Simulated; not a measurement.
## Sr2AgO2F: complex band structure

Wanted: the relaxed cell of Sr2AgO2F, its band edges and its decay constants. It is built by putting Ag for Cu, F for Br in the Sr2CuBrO2 structure of space group R-3m, with the volume rescaled by atomic radii. The parent structure comes from the Materials Project.

Program: an electronic-structure code. Level of theory: LDA DFT, plane waves, PAW files, in the first sound run; inputs show where later runs differ. Results are calculated unless marked as measured.

The structure was built from a prototype and need not be the compound's stable phase.

## (1) The structure

The structure is trigonal, space group R-3m (No. 166). Conventional cell: a = 3.932 Å, b = 3.932 Å, c = 27.519 Å, α = 90.00°, β = 90.00°, γ = 120.00°. Sr has 3 O at 2.35 Å and 3 F at 3.17 Å nearest. Nearest to Ag lie 2 O at 1.75 Å. F has 6 Sr at 3.17 Å nearest. Nearest to O lie 1 Ag at 1.75 Å and 3 Sr at 2.35 Å. It derives from Sr2CuBrO2. Ag for Cu, F for Br in the Sr2CuBrO2 structure of space group R-3m. Farther neighbours and most contacts between anions are not listed.

## (2) Cell and atoms at rest

The substituted atoms don't fit the parent's cell, so cell and atoms relax together. A small smearing keeps the run stable in case the gap closes on the way.

input.yaml reads:

```yaml
crystal:
  lattice:
    - [1.9658612965, 1.1349905487, 9.1730752855]
    - [-1.9658612965, 1.1349905487, 9.1730752855]
    - [0.0, -2.2699810974, 9.1730752855]
  atoms:
    - { symbol: Sr, position: [0.25283633, 0.25283633, 0.25283633] }
    - { symbol: Sr, position: [0.74716367, 0.74716367, 0.74716367] }
    - { symbol: Ag, position: [0.5, 0.5, 0.5] }
    - { symbol: F, position: [0.0, 0.0, 0.0] }
    - { symbol: O, position: [0.43652211, 0.43652211, 0.43652211] }
    - { symbol: O, position: [0.56347789, 0.56347789, 0.56347789] }
kpoints:
  mp_grid: { grid: [6, 6, 6] }
scf:
  occupations: { method: gaussian, width: 0.03 }
hamiltonian:
  xc: lda
output:
  forces: true
  stress: true
relax:
  f_tol: 0.02
  max_steps: 60
  cell: {}
```

Started as:

```console
$ dft run input.yaml --threads 2 --pin off --max-ram 4096MiB --backend cpu --events-out ev --progress --plain --runs-dir out
```

Numbers of over 12 decimals in the logs are rounded to 6 here.

Output:

```text
basis.fft_grid_basis auto: the FFT boxes are laid along the combinations [[1, 0, -1], [0, 1, -1], [0, 0, 1]] of the cell's own vectors, 3.932, 3.932 and 9.450 Å long. The dense box has 27×27×64 points. Along the cell's own vectors, as sized, it would have 64×64×64, 5.62 times as many. Of the 12 symmetry operations that the crystal satisfies within crystal.symmetry.tolerance (time reversal apart; of a slab, those that [...]
Engine: dft, aarch64-unknown-linux-gnu
Pseudopotentials: kind: paw
Pseudopotential: Sr, paw, valence charge 10, recommended cutoff 420 eV (normal), Sr.paw
Pseudopotential: Ag, paw, valence charge 19, recommended cutoff 420 eV (normal), Ag.paw
Pseudopotential: F, paw, valence charge 7, recommended cutoff 420 eV (normal), F.paw
Pseudopotential: O, paw, valence charge 6, recommended cutoff 420 eV (normal), O.paw
Functional definition: SPW92
  exchange = slater_x
  correlation = pw_c
Crystal: 6 atoms, lattice volume = 122.804 Å³
Basis set: ecut = 420 eV, 2449 PW (Γ), FFT grids on a1−a3, a2−a3, a3
Bands: 35, of which v1, the nominal top of the filled ones, is band 29 counted from 1 (28 counted from 0)
Symmetry: 12 space group operations
Space group: R-3m (ITA 166), of the structure as read, at distance tolerance 5.0e-5 Å
k-points: 32 of 216
Non-local potential: Sr, projectors of the file, l = 0: 3, l = 1: 2, l = 2: 2
Non-local potential: Ag, projectors of the file, l = 0: 3, l = 1: 2, l = 2: 2, l = 3: 1
Non-local potential: F, projectors of the file, l = 0: 2, l = 1: 2, l = 2: 1
Non-local potential: O, projectors of the file, l = 0: 2, l = 1: 2, l = 2: 1
PAW form: soft (Blöchl's): semilocal exchange-correlation on the pseudo side does not see the compensation charge
PAW frozen core: Sr, regenerated for the run's functional, and the local potential with it (the file was generated under x = pbe(κ = 0.804, μ = 0.219515), c = pbe(β = 0.066725))
PAW frozen core: Ag, regenerated for the run's functional, and the local potential with it (the file was generated under x = pbe(κ = 0.804, μ = 0.219515), c = pbe(β = 0.066725))
PAW frozen core: F, regenerated for the run's functional, and the local potential with it (the file was generated under x = pbe(κ = 0.804, μ = 0.219515), c = pbe(β = 0.066725))
PAW frozen core: O, regenerated for the run's functional, and the local potential with it (the file was generated under x = pbe(κ = 0.804, μ = 0.219515), c = pbe(β = 0.066725))
PAW one-centre angular grid: Sr, 110 points (default); XC on 64 Gauss nodes
PAW one-centre angular grid: Ag, 590 points (default); XC on 64 Gauss nodes
PAW one-centre angular grid: F, 110 points (default); XC on 64 Gauss nodes
PAW one-centre angular grid: O, 110 points (default); XC on 64 Gauss nodes
Initial density: superposition of atomic densities (neutral atoms: chi_scale 0, normalization atom), corrected by the library's trained network
Initial wavefunctions: pseudopotential atomic-orbital guess
Functional: x = slater, c = lda
SCF iter   1: F=—  HF=-16255.258958 eV  |F-HF|=—  |Δ(HF+E_count)|=         —  Δρ=1.29e-2  dr2=1.90e-1  ethr=1.77e-3  ⟨swp⟩=9.0  Hψ=6020  notcnv=0  defer=3
preconditioner: auto → Resta (q_TF=auto, 2.408 Å⁻¹)  ε∞=4.0  [insulator: Δε(μ)=2.195 eV  Ē_g=13.088 eV  σ=0.030 eV  W_gap=1.00  n_scr=30 (ndim 8)  ℏωp=22.7 eV  f_vac=0.128  D(μ)=0.00/eV (n_scr^D=0)  ε∞_Penn≈4.0]
SCF iter   2: F=—  HF=-16255.216475 eV  |F-HF|=—  |Δ(HF+E_count)|=   4.25e-2  Δρ=4.72e-3  dr2=1.28e-2  ethr=3.28e-4  ⟨swp⟩=2.9  Hψ=2307  notcnv=0  defer=58
SCF iter   3: F=—  HF=-16255.213448 eV  |F-HF|=—  |Δ(HF+E_count)|=   3.03e-3  Δρ=1.86e-3  dr2=3.70e-3  ethr=2.21e-5  ⟨swp⟩=2.0  Hψ=1932  notcnv=0  defer=58
SCF iter   4: F=—  HF=-16255.212600 eV  |F-HF|=—  |Δ(HF+E_count)|=   8.48e-4  Δρ=8.41e-4  dr2=9.23e-4  ethr=6.39e-6  ⟨swp⟩=2.1  Hψ=1544  notcnv=0  defer=58
SCF iter   5: F=—  HF=-16255.212386 eV  |F-HF|=—  |Δ(HF+E_count)|=   2.14e-4  Δρ=1.86e-4  dr2=7.59e-5  ethr=1.59e-6  ⟨swp⟩=2.0  Hψ=1509  notcnv=0  defer=58
SCF iter   6: F=—  HF=-16255.212379 eV  |F-HF|=—  |Δ(HF+E_count)|=   7.27e-6  Δρ=9.71e-5  dr2=1.30e-5  ethr=1.31e-7  ⟨swp⟩=2.2  Hψ=1715  notcnv=0  defer=58
SCF iter   7: F=—  HF=-16255.212378 eV  |F-HF|=—  |Δ(HF+E_count)|=   1.31e-6  Δρ=6.47e-5  dr2=3.83e-6  ethr=2.24e-8  ⟨swp⟩=2.0  Hψ=1799  notcnv=0  defer=58
SCF iter   8: F=—  HF=-16255.212377 eV  |F-HF|=—  |Δ(HF+E_count)|=   6.92e-7  Δρ=1.18e-5  dr2=2.04e-7  ethr=6.60e-9  ⟨swp⟩=2.0  Hψ=1799  notcnv=0  defer=58
SCF iter   9: F=-16255.212377 eV  HF=-16255.212377 eV  |F-HF|=1.62e-9  |Δ(HF+E_count)|=   5.52e-8  Δρ=2.09e-6  dr2=1.08e-8  ethr=1.72e-10  ⟨swp⟩=4.3  Hψ=3822  notcnv=0
SCF 1 converged in 9 iterations: F = -16255.212377 eV  dr2 = 1.08e-8
  greatest PAW one-centre occupation: 1.002 electrons in one spin orbital (limit 2), on the Ag atom at site 2 (counted from 0), in its partial waves of l = 0
relax step   1: F+E_penalty+E_count = -16255.21237698 eV  Δ(F+E_penalty+E_count) = +0.000e0 eV  max|allowed force component| = 6.730e0 eV/Å  Δτ_max = 0.0000 Å  P = +7.606 GPa  Ω = 122.804 Å³  (9 SCF iters, dr2 threshold 1.00e-7 eV, accepted)
Crystal: 6 atoms, lattice volume = 120.727 Å³
Basis set: ecut = 420 eV, 2383 PW (Γ), FFT grids on a1−a3, a2−a3, a3
Initial density: handed on by an earlier stage of this run
Initial wavefunctions: those handed on with the density
iter 1 solved again at ethr=1.18e-3 eV; its pass at ethr=3.10e-3 eV (dr2=6.86e-1 eV) is discarded
SCF iter   1: F=—  HF=-16256.943277 eV  |F-HF|=—  |Δ(HF+E_count)|=         —  Δρ=2.28e-2  dr2=7.36e-1  ethr=1.18e-3  ⟨swp⟩=1.2  Hψ=6532  notcnv=0
preconditioner: auto → Resta (q_TF=auto, 2.415 Å⁻¹)  ε∞=4.1  [insulator: Δε(μ)=2.042 eV  Ē_g=13.002 eV  σ=0.030 eV  W_gap=1.00  n_scr=30 (ndim 8)  ℏωp=22.9 eV  f_vac=0.077  D(μ)=0.00/eV (n_scr^D=0)  ε∞_Penn≈4.1]
SCF iter   2: F=—  HF=-16256.762455 eV  |F-HF|=—  |Δ(HF+E_count)|=   1.81e-1  Δρ=9.88e-3  dr2=1.41e-1  ethr=1.18e-3  ⟨swp⟩=3.0  Hψ=1958  notcnv=0
SCF iter   3: F=—  HF=-16256.732206 eV  |F-HF|=—  |Δ(HF+E_count)|=   3.02e-2  Δρ=4.74e-3  dr2=2.76e-2  ethr=2.43e-4  ⟨swp⟩=3.3  Hψ=2164  notcnv=0  defer=52
SCF iter   4: F=—  HF=-16256.726153 eV  |F-HF|=—  |Δ(HF+E_count)|=   6.05e-3  Δρ=1.25e-3  dr2=1.67e-3  ethr=4.75e-5  ⟨swp⟩=2.9  Hψ=1936  notcnv=0  defer=52
SCF iter   5: F=—  HF=-16256.726318 eV  |F-HF|=—  |Δ(HF+E_count)|=   1.65e-4  Δρ=5.96e-4  dr2=3.14e-4  ethr=2.87e-6  ⟨swp⟩=2.1  Hψ=1698  notcnv=0  defer=52
SCF iter   6: F=—  HF=-16256.726281 eV  |F-HF|=—  |Δ(HF+E_count)|=   3.74e-5  Δρ=2.24e-4  dr2=6.28e-5  ethr=5.42e-7  ⟨swp⟩=2.1  Hψ=1832  notcnv=0  defer=52
[...]
SCF iter   6: F=—  HF=-16257.373217 eV  |F-HF|=—  |Δ(HF+E_count)|=   1.33e-4  Δρ=1.92e-4  dr2=4.48e-5  ethr=1.17e-6  ⟨swp⟩=2.0  Hψ=1808  notcnv=0  defer=48
SCF iter   7: F=—  HF=-16257.373216 eV  |F-HF|=—  |Δ(HF+E_count)|=   1.32e-6  Δρ=6.34e-5  dr2=7.54e-6  ethr=7.73e-8  ⟨swp⟩=2.2  Hψ=1744  notcnv=0  defer=48
SCF iter   8: F=—  HF=-16257.373214 eV  |F-HF|=—  |Δ(HF+E_count)|=   1.78e-6  Δρ=3.16e-5  dr2=1.39e-6  ethr=1.30e-8  ⟨swp⟩=2.0  Hψ=1976  notcnv=0  defer=48
SCF iter   9: F=-16257.373214 eV  HF=-16257.373214 eV  |F-HF|=2.05e-8  |Δ(HF+E_count)|=   3.05e-7  Δρ=1.00e-5  dr2=1.11e-7  ethr=1.03e-9  ⟨swp⟩=5.0  Hψ=4244  notcnv=0
SCF 3 converged in 9 iterations: F = -16257.373214 eV  dr2 = 1.11e-7
relax step   3: F+E_penalty+E_count = -16257.37321372 eV  Δ(F+E_penalty+E_count) = -6.469e-1 eV  max|allowed force component| = 1.212e0 eV/Å  Δτ_max = 0.1965 Å  P = +0.468 GPa  Ω = 112.098 Å³  energy of the carried Pulay correction = +2.820e-2 eV  (9 SCF iters, dr2 threshold 6.00e-7 eV, accepted)
[... from here on, the SCF cycles and remarks between the steps are left out ...]
relax step   4: F+E_penalty+E_count = -16257.53021781 eV  Δ(F+E_penalty+E_count) = -1.570e-1 eV  max|allowed force component| = 4.226e-1 eV/Å  Δτ_max = 0.1255 Å  P = +1.641 GPa  Ω = 106.951 Å³  energy of the carried Pulay correction = +4.269e-2 eV  (8 SCF iters, dr2 threshold 6.00e-7 eV, accepted)
relax step   5: F+E_penalty+E_count = -16257.54535469 eV  Δ(F+E_penalty+E_count) = -1.514e-2 eV  max|allowed force component| = 1.344e-1 eV/Å  Δτ_max = 0.0477 Å  P = +0.376 GPa  Ω = 108.187 Å³  energy of the carried Pulay correction = +3.915e-2 eV  (6 SCF iters, dr2 threshold 6.00e-7 eV, accepted)
relax step   6: F+E_penalty+E_count = -16257.54610883 eV  Δ(F+E_penalty+E_count) = -7.541e-4 eV  max|allowed force component| = 5.294e-2 eV/Å  Δτ_max = 0.0177 Å  P = -0.178 GPa  Ω = 108.690 Å³  energy of the carried Pulay correction = +3.772e-2 eV  (7 SCF iters, dr2 threshold 6.00e-7 eV, accepted)
relax step   7: F+E_penalty+E_count = -16257.54735910 eV  Δ(F+E_penalty+E_count) = -1.250e-3 eV  max|allowed force component| = 8.229e-3 eV/Å  Δτ_max = 0.0052 Å  P = +0.060 GPa  Ω = 108.353 Å³  energy of the carried Pulay correction = +3.868e-2 eV  (6 SCF iters, dr2 threshold 1.81e-7 eV, accepted)
relax step   8: F+E_penalty+E_count = -16257.54711453 eV  Δ(F+E_penalty+E_count) = +2.446e-4 eV  max|allowed force component| = 9.215e-4 eV/Å  Δτ_max = 0.0032 Å  P = +0.002 GPa  Ω = 108.461 Å³  energy of the carried Pulay correction = +3.837e-2 eV  (6 SCF iters, dr2 threshold 2.02e-8 eV, accepted)
relax step   9: F+E_penalty+E_count = -16257.52730949 eV  Δ(F+E_penalty+E_count) = +1.981e-2 eV  max|allowed force component| = 1.167e-3 eV/Å  Δτ_max = 0.0000 Å  P = -0.333 GPa  Ω = 108.461 Å³  stress off target by 3.76e-1 GPa  SCF on the basis re-selected at this cell (its energy is not comparable with the rows above)  (8 SCF iters)
relax step  10: F+E_penalty+E_count = -16257.52940822 eV  Δ(F+E_penalty+E_count) = -2.099e-3 eV  max|allowed force component| = 3.036e-3 eV/Å  Δτ_max = 0.0062 Å  P = +0.000 GPa  Ω = 107.931 Å³  energy of the carried Pulay correction = +1.490e-3 eV  (6 SCF iters, dr2 threshold 3.53e-7 eV, accepted)
iter 1 solved again at ethr=1.48e-6 eV; its pass at ethr=3.10e-3 eV (dr2=8.61e-4 eV) is discarded
SCF iter   1: F=—  HF=-16257.528018 eV  |F-HF|=—  |Δ(HF+E_count)|=         —  Δρ=4.34e-5  dr2=3.88e-7  ethr=1.48e-6  ⟨swp⟩=3.0  Hψ=8905  notcnv=0
eigensolver tolerance schedule: the retry pair's looser diagonalisation over-reported the residual by 2219.76 of it (diagonalisation noise at an unbounded share of the residual, at the tolerance the schedule requests for it); recorded, not acted on — ethr = c·dr2/N_el stays at c = 1.0e-1
preconditioner: auto → Resta (q_TF=auto, 2.460 Å⁻¹)  ε∞=4.3  [insulator: Δε(μ)=2.639 eV  Ē_g=13.264 eV  σ=0.030 eV  W_gap=1.00  n_scr=30 (ndim 8)  ℏωp=24.2 eV  f_vac=0.036  D(μ)=0.00/eV (n_scr^D=0)  ε∞_Penn≈4.3]
SCF iter   2: F=—  HF=-16257.528018 eV  |F-HF|=—  |Δ(HF+E_count)|=   1.19e-7  Δρ=2.02e-5  dr2=1.66e-7  ethr=6.69e-10  ⟨swp⟩=3.2  Hψ=2661  notcnv=0
SCF iter   3: F=—  HF=-16257.528018 eV  |F-HF|=—  |Δ(HF+E_count)|=   1.04e-8  Δρ=1.03e-5  dr2=2.19e-8  ethr=2.85e-10  ⟨swp⟩=2.0  Hψ=1562  notcnv=0
SCF iter   4: F=—  HF=-16257.528018 eV  |F-HF|=—  |Δ(HF+E_count)|=   2.46e-9  Δρ=1.60e-6  dr2=2.31e-9  ethr=3.77e-11  ⟨swp⟩=2.0  Hψ=1807  notcnv=0
SCF iter   5: F=—  HF=-16257.528018 eV  |F-HF|=—  |Δ(HF+E_count)|=  2.31e-10  Δρ=5.85e-7  dr2=6.48e-10  ethr=3.98e-12  ⟨swp⟩=2.0  Hψ=1576  notcnv=0
SCF iter   6: F=—  HF=-16257.528018 eV  |F-HF|=—  |Δ(HF+E_count)|=  6.73e-11  Δρ=3.18e-7  dr2=1.07e-10  ethr=1.12e-12  ⟨swp⟩=2.0  Hψ=1710  notcnv=0
SCF iter   7: F=-16257.528018 eV  HF=-16257.528018 eV  |F-HF|=1.27e-11  |Δ(HF+E_count)|=  1.46e-11  Δρ=1.28e-7  dr2=1.62e-11  ethr=1.00e-12  ⟨swp⟩=5.0  Hψ=3814  notcnv=0
SCF 11 converged in 7 iterations: F = -16257.528018 eV  dr2 = 1.62e-11
relax step  11: F+E_penalty+E_count = -16257.52801751 eV  Δ(F+E_penalty+E_count) = +1.391e-3 eV  max|allowed force component| = 2.882e-3 eV/Å  Δτ_max = 0.0000 Å  P = -0.015 GPa  Ω = 107.931 Å³  stress off target by 1.68e-2 GPa  SCF on the basis re-selected at this cell (its energy is not comparable with the rows above)  (7 SCF iters)
basis re-selected at this cell: Δ(F+E_penalty+E_count) = +1.391e-3 eV, ΔP = -0.015 GPa vs the last step (what re-selecting the basis moved, of the pressure what is left beyond the Pulay correction that the steps carried, after the strain that the cell walked since its last selection, with what the two solves' SCF thresholds leave and, on support functions, any second-order correction that the steps lacked; it is no m [...]
SCF converged after 7 iterations
Free energy (F): -16257.528018 eV
Harris-Foulkes:  -16257.528018 eV  (|F-HF|=1.27e-11)
Internal energy: -16257.528018 eV  (E = F + TS)
E sigma→0 (E₀):  -16257.528018 eV
Fermi energy:    8.446063 eV
--- Per-component energies (eV) ---
  E_band       = -570.296227
  E_kinetic    = 1578.457554
  E_local      = -5876.531264  (includes V_loc(G=0)·N_el)
  E_nonlocal   = 675.424995
  E_hartree    = 2270.865706
  E_xc         = -752.490380
  E_vxc        = -849.127233  (∫ρ·V_xc dr)
  E_paw        = -9446.043241  (= ΣΔE_a)
  E_vpaw       = -640.258990  (= ΣTr[D̂ρ^β])
  E_aug_tail   = 0.007289  (compensation charges beyond the density's cutoff)
  E_ewald      = -4708.838849
  E_core_change = 1.620173  (= ΣΔE_core)
  E_smearing   = -0.000000  (= −TS)
  E_closure    = 0.000000  (closes the sum)
  Σ components = -16257.528018   (vs F -16257.528018, Δ=0.00e0)
--- Forces (eV/Å), atoms counted from 1 ---
  atom   1  Sr    -0.00000000     0.00000000     0.00288210
  atom   2  Sr     0.00000000    -0.00000000    -0.00288210
  atom   3  Ag     0.00000000    -0.00000000     0.00000000
  atom   4  F     -0.00000000     0.00000000     0.00000000
  atom   5  O     -0.00000000     0.00000000    -0.00176016
  atom   6  O      0.00000000    -0.00000000     0.00176016
  max |Σ_I F_I| component: 2.17e-19 eV/Å
--- Stress (GPa, compression-positive) ---
       -0.016803       0.000000      -0.000000
        0.000000      -0.016803       0.000000
       -0.000000       0.000000      -0.010933
  P = ⅓ Tr σ = -0.0148 GPa (-0.148 kbar)
--- Relaxed structure (9 steps of the walk, 9 accepted, 2 SCFs on fresh bases) ---
  F+E_penalty+E_count = -16257.52801751 eV   max|allowed force component| = 2.882e-3 eV/Å   (the final SCF, on the basis selected at the relaxed cell)
  cell:  # Å, volume = 107.9311 Å³
    - [1.918476, 1.107633, 8.465317]
    - [-1.918476, 1.107633, 8.465317]
    - [0, -2.215265, 8.465317]
  atoms:
    - { symbol: Sr, position: [0.272369, 0.272369, 0.272369] }
    - { symbol: Sr, position: [0.727631, 0.727631, 0.727631] }
    - { symbol: Ag, position: [0.500000, 0.500000, 0.500000] }
    - { symbol: F, position: [0, 0, 0] }
    - { symbol: O, position: [0.421692, 0.421692, 0.421692] }
    - { symbol: O, position: [0.578308, 0.578308, 0.578308] }
```

Run time: 33 s. Hardware: 2 threads of Arm Neoverse V2, shared host; peak memory 0.44 GiB; 64 s of CPU time.

The steps of the relaxation:

| step | energy less that of the first step (eV) | largest force component (eV/Å) | pressure (GPa) | volume (Å³) |
| --- | --- | --- | --- | --- |
| 1 | 0.0000 | 6.7303 | 7.61 | 122.80 |
| 2 | -1.5139 | 2.6790 | 0.38 | 120.73 |
| 3 | -2.1608 | 1.2120 | 0.47 | 112.10 |
| 4 | -2.3178 | 0.4226 | 1.64 | 106.95 |
| 5 | -2.3330 | 0.1344 | 0.38 | 108.19 |
| 6 | -2.3337 | 0.0529 | -0.18 | 108.69 |
| 7 | -2.3350 | 0.0082 | 0.06 | 108.35 |
| 8 | -2.3347 | 0.0009 | 0.00 | 108.46 |
| 9* | -2.3149 | 0.0012 | -0.33 | 108.46 |
| 10 | -2.3170 | 0.0030 | 0.00 | 107.93 |
| 11* | -2.3156 | 0.0029 | -0.01 | 107.93 |

Relaxation steps marked * repeat the geometry before them on a plane-wave basis chosen anew for their cell, so energy and pressure can jump there.

Forces are held to the 12 operations that the run works with; a distortion that breaks them can't arise in this run.

```csv
"conventional cell, symmetrised",before,after,change
a (Å),3.932,3.837,-2.4 %
b (Å),3.932,3.837,-2.4 %
c (Å),27.519,25.396,-7.7 %
volume (Å³/atom),20.47,17.99,-12.1 %
```

The atoms that moved most (Å, as changes of fractional coordinates times the final cell):

| atom | dx | dy | dz | length |
| --- | --- | --- | --- | --- |
| Sr2 | 0.000 | 0.000 | -0.496 | 0.496 |
| Sr1 | 0.000 | 0.000 | 0.496 | 0.496 |
| O6 | 0.000 | 0.000 | 0.377 | 0.377 |
| O5 | 0.000 | 0.000 | -0.377 | 0.377 |

Final coordinates:

```xyz
6
Lattice="1.9185 1.1076 8.4653 -1.9185 1.1076 8.4653 0.0000 -2.2153 8.4653" Properties=species:S:1:pos:R:3 pbc="T T T"
Sr    0.0000    0.0000    6.9171
Sr    0.0000    0.0000   18.4789
Ag    0.0000    0.0000   12.6980
F     0.0000    0.0000    0.0000
O     0.0000    0.0000   10.7093
O     0.0000    0.0000   14.6867
```

This step gave:

| Item | Value |
| --- | --- |
| free energy | -16257.5280 eV |
| Fermi energy | 8.446 eV |
| pressure | -0.01485 GPa |

The largest force component on a free atom ends at 0.0029 eV/Å.

[end of part 1 of 4]

[Logs are printed without paths, hosts, clocks, repeated set-up lines and the standing remarks that a program may print on its own settings, such as how far it seeks lower states.]

[Hosts, paths, dates, database ids (printed as entryN), source tags and the programs' standing remarks are cut or masked in the printed files.]
